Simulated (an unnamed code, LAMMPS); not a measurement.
# 71TiO2-29Al2O3 (mol %) with crystalline order left by the classical run (122 atoms): from LDA to hybrid functionals, part 3 of 3

What does exact exchange change in 71TiO2-29Al2O3 (mol %) with crystalline order left by the classical run (122 atoms)?

unnamed code; Kohn-Sham DFT, PBE, PAW (set soft_2), plane waves.

The cell: 24 Ti, 20 Al and 78 O. The quench rate of 6 K/ps is orders of magnitude faster than experiment. The starting topology of bonds comes from the classical model. Only the Γ point is sampled, in a cell whose shortest periodic width is 11 Å.

So far. Step 7 (Functional PBEsol): Forces differ from the reference by 74 meV/Å r.m.s., 12 % of their size; the pressure by -4.9 GPa and the gap by -0.018 eV. Step 8 (A repeat): Forces differ from the reference by 0 meV/Å r.m.s., 1.0e-4 % of their size.

## (9) The ladder side by side

Differences are against the plane-wave reference (Kohn-Sham DFT, PBE, PAW (set soft_2), plane waves), whose r.m.s. force component is 0.625 eV/Å. Energies are set beside the reference only for runs with its functional, potentials and electron count. Times are for 4 threads of Arm Neoverse V2, shared host. The reference's time includes grids, which some other runs skip.

```tsv
run	Δ force, r.m.s. (meV/Å)	share of r.m.s. force (%)	Δ energy (meV/atom)	Δ pressure (GPa)	Δ gap (eV)	cycles	time	host memory (GiB)
reference	-	-	-	-	-	12	34 s	2.1
functional HSE06	138	22.0	-	-6.18	1.62	26	11 min	6.1
functional r2SCAN (500 eV)	65.7	10.5	-	-4.71	0.353	12	77 s	4.6
functional LDA	140	22.3	-	-10.2	-0.0681	13	33 s	2.0
functional PBEsol	73.8	11.8	-	-4.93	-0.0176	13	34 s	2.2
repeat of the reference	0	1.0e-4	0	0	0	12	33 s	2.1
```

## (10) What the reference run shows

With the settings judged, the reference run is read for its physics.

Neighbours are counted within 2.64 Å (O-Ti), 2.19 Å (O-Al).

Length of the force by element and coordination:

```tsv
element	coordination	atoms	mean length of the force (eV/Å)	spread	least	most
Al	all	20	0.894	0.405	0.132	2.07
Al	4	14	0.952	0.411	0.566	2.07
Al	5	6	0.760	0.356	0.132	1.22
O	all	78	0.998	0.441	0.181	2.23
O	2	30	1.03	0.497	0.181	2.17
O	3	46	0.965	0.401	0.256	2.23
O	4	2	1.25	0.221	1.03	1.47
Ti	all	24	1.01	0.513	0.267	2.21
Ti	4	9	1.15	0.596	0.281	2.21
Ti	5	6	1.24	0.340	0.777	1.75
Ti	6	9	0.734	0.375	0.267	1.33
```

Löwdin charges by element and coordination (they lack the spilled electrons, 0.033 e an atom on average):

```tsv
element	coordination	atoms	mean charge (e)	spread	least	most
Al	all	20	1.25	0.0486	1.14	1.35
Al	4	14	1.27	0.0398	1.20	1.35
Al	5	6	1.21	0.0344	1.14	1.25
O	all	78	-0.697	0.0863	-0.905	-0.500
O	2	30	-0.632	0.0734	-0.731	-0.500
O	3	46	-0.738	0.0675	-0.905	-0.614
O	4	2	-0.754	0.0135	-0.767	-0.740
Ti	all	24	1.39	0.0225	1.35	1.43
Ti	4	9	1.37	0.0142	1.35	1.40
Ti	5	6	1.38	0.0133	1.37	1.41
Ti	6	9	1.41	0.0189	1.38	1.43
```

Density of states as counts of states in windows of 1 eV (from the Fermi level), total and the larger projections:

```tsv
from (eV)	to (eV)	total	O p	Ti d
-10	-7	0.0	0.0	0.0
-7	-6	7.2	5.3	0.4
-6	-5	28.6	20.7	2.6
-5	-4	72.6	52.8	11.2
-4	-3	104.8	80.6	16.1
-3	-2	94.0	79.0	10.0
-2	-1	95.6	85.5	6.5
-1	0	64.4	60.2	2.6
0	1	0.7	0.7	0.0
1	2	0.0	0.0	0.0
2	3	23.5	2.2	20.6
3	4	59.4	8.4	48.0
4	5	62.4	11.2	45.2
```

The curve was stored every 0.100 eV, coarse against its broadening of 0.08 eV, so these counts are rough.

With fixed occupations the program's Fermi level is the highest filled level; weight inside the gap is the broadening of levels at its edges.

Between -26 and -10 eV lie 156 more states.

The stored curve holds about 624 of the 816 electrons; the rest, give or take the few that broadening carries across the Fermi level, lie in deeper levels below its range.

The levels nearest the highest filled one (over half full), pooled over k-points and spins:

```tsv
level less the highest filled one (eV)	occupation
-0.295	2
-0.255	2
-0.179	2
-0.0853	2
-0.0529	2
0	2
2.46	0
2.55	0
2.66	0
2.75	0
2.80	0
2.85	0
```

Electrostatic potential energy in the bc plane at fractional x = 0.134, with atoms of Ti and Al and O within 0.2 Å of it. With pseudopotentials it is smooth inside the atoms' cores, unlike the true potential.

Ten even steps from '0' (-32 eV) to '9' (13 eV), each cell a mean:
```
9999999999999830169999951179999
9999877899999820059999985577899
9999721599999975589999987422589
9999843699999999999999984000168
9999988999999999999854785100268
9999999999999999999710487423589
9999999999999999999864788888899
9999899999967999999876567899999
9876578999977899999855655899999
8731026899875568998756755899999
8510015898730015731265557899999
8731125447620004600068788999999
8876674002741136752489999999999
9999996114876678876678999999999
9999998767786226755557877999999
9999997555573003656657633799999
9999986577565226755557856899999
9998786566578889887788988999999
8777788766789988885368876788878
6555689973248766750016521268777
5676589960015555551027400047887
5565689984246566578888521268998
8667899999998655689999876789999
9999999999999876789999973489999
```
Columns run along b (11.2 Å; values clipped at the 3rd and 97th percentile), rows up along c (11.2 Å). Atoms in or near the plane, at fractional coordinates: Ti at (0.86, 0.83), Ti at (0.42, 0.52), Ti at (0.12, 0.56), Al at (0.07, 0.13), Al at (0.71, 0.61), Al at (0.28, 0.30), O at (0.25, 0.46), O at (0.33, 0.14), O at (0.62, 0.17), O at (0.50, 0.94), O at (0.59, 0.52), O at (0.44, 0.34).

Valence density in the bc plane at fractional x = 0.134, with atoms of Ti and Al and O within 0.2 Å of it. It is the smooth field of the valence electrons, not physical close to the nuclei.

Ten steps, logarithmic in the rise over the least value, from '_' (0.0 e/Å³) to '@' (8.6 e/Å³), each cell a mean:
```
______....::::..________..==##%%%%**--..__..--**%%##++--..____
........--++++==::______..==##@@%%**--..__..::==****==--......
::....::++####**--..____..--++****==::........::--++##**==::::
--::..::==**##++--..______....::::....::------::==%%@@@@##==--
::......::--==--..________________..::==****++--==%%@@@@##--::
__________....________....__________::++##%%**==--==****==....
__________________..::==--::..______::==****++--::::--::..____
__........________::==++++==::______..::------::------::..____
..::--====::..____::==++++==::..__..............------::______
..--**%%%%##--......::==++++--::::--====--..__..::::....______
..--##@@@@%%==----::::**%%@@##====##%%##++--........__________
----**%%%%**++****++==##@@@@%%++++%%@@%%++--......________..::
====------==**%%@@##==++##%%**--==**##**==::..____________..--
==--::....--++##%%**----==++==------==--::..::::::..______..--
::::..____..--==++==----++####++--::....::--==++++--::..__....
______......::::::..::==##@@@@##==::____::--++####++::..______
____..::----::..____::==**####**--::....::--==****==::......__
....::==++==--::....::::--====--::::------::::----::..::::--::
::::--======--::--====--::::....::==**##**--::----::::--++++==
--....::--::::::++##%%**==::....--**%%@@%%++==**##**====++++==
::..__........--**%%@@%%++--....--++##%%##++++%%@@%%++--------
::............::==####**==::....::--======::==**##**--......::
::::::::....__..::------::::::::::::........::======--..__....
............________......::==++++--..____..--++##**==::..__..
```
Columns run along b (11.2 Å), rows up along c (11.2 Å). Atoms in or near the plane, at fractional coordinates: Ti at (0.86, 0.83), Ti at (0.42, 0.52), Ti at (0.12, 0.56), Al at (0.07, 0.13), Al at (0.71, 0.61), Al at (0.28, 0.30), O at (0.25, 0.46), O at (0.33, 0.14), O at (0.62, 0.17), O at (0.50, 0.94), O at (0.59, 0.52), O at (0.44, 0.34).

Mean Löwdin charges: Al +1.25, O -0.70, Ti +1.39 e (they miss 0.49 % of the electrons, so they add up to more than the cell's charge). The largest share in the top eV of filled states is O p (94 % of the projected weight), and in the lowest eV of empty states Ti d (86 % of the projected weight).

## (11) Local order

Bonds and neighbours are counted at the geometry of the runs.

Density 3.48 g/cm³, 11.49 Å³ an atom.

g(r), total and by pair (bins of 0.2 Å):

```tsv
r (Å)	total	O-O	O-Ti	O-Al	Ti-Ti	Ti-Al	Al-Al
1.60	0.19	0.00	0.00	0.89	0.00	0.00	0.00
1.80	3.12	0.00	6.29	7.33	0.00	0.00	0.00
2.00	1.00	0.00	3.04	1.12	0.00	0.00	0.00
2.20	0.14	0.00	0.31	0.29	0.00	0.00	0.00
2.40	0.14	0.21	0.11	0.12	0.00	0.00	0.00
2.60	0.76	1.57	0.18	0.20	0.00	0.00	1.25
2.80	1.56	3.52	0.15	0.18	0.00	0.59	0.00
3.00	1.49	2.68	0.20	0.47	0.63	2.31	2.75
3.20	1.00	0.99	0.44	0.73	1.11	3.15	3.31
3.40	1.07	0.65	0.77	1.48	2.20	2.53	1.70
3.60	0.96	0.50	1.50	0.97	2.58	1.19	0.21
3.80	0.99	0.56	1.44	1.50	0.95	0.48	0.59
4.00	0.82	0.55	1.08	1.17	0.73	0.58	0.70
4.20	0.92	0.47	1.48	1.21	0.77	0.85	0.79
4.40	1.03	0.51	1.60	1.53	1.01	0.54	1.01
4.60	1.10	0.71	1.56	1.29	1.29	1.09	0.80
4.80	1.00	1.33	0.76	0.69	1.09	0.86	0.48
5.00	1.09	1.57	0.58	0.78	0.94	1.21	0.90
5.20	1.11	1.74	0.66	0.62	0.93	0.77	0.82
5.40	0.92	1.27	0.65	0.71	0.59	0.79	0.67
```

Bonds by pair of elements; cutoffs follow the first minimum of g(r), held within bounds set by covalent radii, and pairs that aren't listed don't count as bonded:

```tsv
pair A-B	cutoff (Å)	bonds	mean length (Å)	spread (Å)	shortest (Å)	B about A	A about B
O-Ti	2.64	120	1.92	0.18	1.74	1.54	5
O-Al	2.19	86	1.81	0.092	1.66	1.10	4.3
```

How many atoms have how many bonded neighbours:

```tsv
element	mean	2	3	4	5	6
Al	4.3	0	0	14	6	0
O	2.64	30	46	2	0	0
Ti	5	0	0	9	6	9
```

Oxygen atoms by the number of network formers (Si, P, Ge, B, Al, As, Ga) bound to them:

```tsv
network formers bound to O	O atoms	per cent
0	19	24.4
1	37	47.4
2	17	21.8
3	5	6.4
```

Network units: each former by its oxygen neighbours and how many of them bridge to another former:

```tsv
former	O neighbours	bridging O	atoms
Al	4	0	1
Al	4	1	2
Al	4	2	5
Al	4	3	6
Al	5	2	2
Al	5	3	1
Al	5	4	3
```

Rings of the network by King's shortest-path rule, up to 12 atoms, one path for each pair of neighbours; H, halogens, alkali and alkaline-earth atoms are left out, and the last column divides by all other atoms, bonded or not:

```tsv
ring size (atoms)	rings	per network atom
4	22	0.18
6	42	0.344
8	89	0.73
10	56	0.459
12	22	0.18
```

First main peaks of g(r), for some of the pairs, lie near 2.8 Å (O-O), 1.8 Å (O-Ti), 1.8 Å (O-Al), 3.5 Å (Ti-Ti) and 3.3 Å (Ti-Al). By these cutoffs 70 % of Al atoms have 4, 59 % of O atoms have 3 and 38 % of Ti atoms have 4 and as many 6 bonded neighbours. Counting bonds to Al alone, not to Ti, 22 % of the oxygens join two of these atoms and 47 % one; 6 % join three; 24 % join none. The commonest Al unit has 4 oxygens, 3 of them shared with other formers (6 of 20 atoms). Rings of 8 atoms are the most common (39 % of those counted); sizes run from 4 to 12, where the search stops.

A closer look about O62, which has 4 bonded neighbours where the commonest count for O is 3: 10 atoms, nearest first, numbered in the order of the input, with positions taken from that point.

```tsv
atom	x	y	z	distance (Å)	bonds	Löwdin charge (e)	Fx	Fy	Fz (eV/Å)
O62	0.00	0.00	0.00	0.00	4	-0.74	0.15	-0.22	0.99
Al36	0.34	-1.61	-0.69	1.78	4	1.23	-0.06	0.10	-0.55
Ti12	-0.37	1.83	-0.36	1.90	6	1.42	0.04	0.20	-0.17
Al30	-0.29	-0.14	2.01	2.04	5	1.21	-0.46	-0.53	-0.20
Ti10	2.39	0.36	-0.03	2.42	6	1.38	0.28	-0.51	-0.38
O94	-0.45	1.64	1.91	2.56	3	-0.71	0.61	0.44	-0.17
O77	1.60	2.10	-0.08	2.64	3	-0.71	-0.38	-0.65	0.61
O71	-1.92	-1.74	-0.57	2.65	3	-0.75	0.68	0.03	-0.74
Al39	-2.67	-0.30	0.03	2.69	4	1.29	-0.12	0.63	0.33
O58	2.16	-1.66	-0.30	2.74	3	-0.81	-0.75	0.96	-0.22
```

The column of bonds counts only the pairs O-Ti within 2.64 Å, O-Al within 2.19 Å; other neighbours, such as metal atoms beside each other in a compound, aren't counted, and periodic images can show an atom twice.

## (12) Outcome

```yaml
free_energy_per_atom: -943.9179 eV/atom
pressure: 8.467 GPa
r_m_s_force_component: 0.6252 eV/Å
spacing_of_highest_filled_and_lowest_empty_level: 2.459 eV
wall_time_of_the_6_dft_runs: 15 min
```

What this shows: In order of size, the gap is 2.39 eV (LDA), 2.44 eV (PBEsol), 2.46 eV (PBE), 2.81 eV (r2SCAN) and 4.08 eV (HSE06). Among the changes of functional, dispersion, potentials or spin set against this reference, functional LDA moves the forces most, by 140 meV/Å r.m.s. (22 %). The gap changes by +1.62 eV with HSE06.

Filled and empty levels are parted by 2.46 eV (at Γ alone); a semilocal functional tends to put such gaps too low. In a disordered cell it changes from sample to sample, and tail or defect levels can set it. By these cutoffs 70 % of Al atoms have 4, 59 % of O atoms have 3 and 38 % of Ti atoms have 4 and as many 6 bonded neighbours.

Caveats: The geometry was minimised with a classical potential after classical dynamics and isn't relaxed at this level: its force components are 0.63 eV/Å r.m.s. The classical run held zero pressure, yet DFT finds 8.5 GPa in this frame, which points to a density or bond lengths far off those of this functional.

[Logs are printed without paths, hosts, clocks, repeated set-up lines and the standing remarks that a program may print on its own settings, such as how far it seeks lower states.]

[Hosts, paths, dates, database ids (printed as entryN), source tags and the programs' standing remarks are cut or masked in the printed files.]
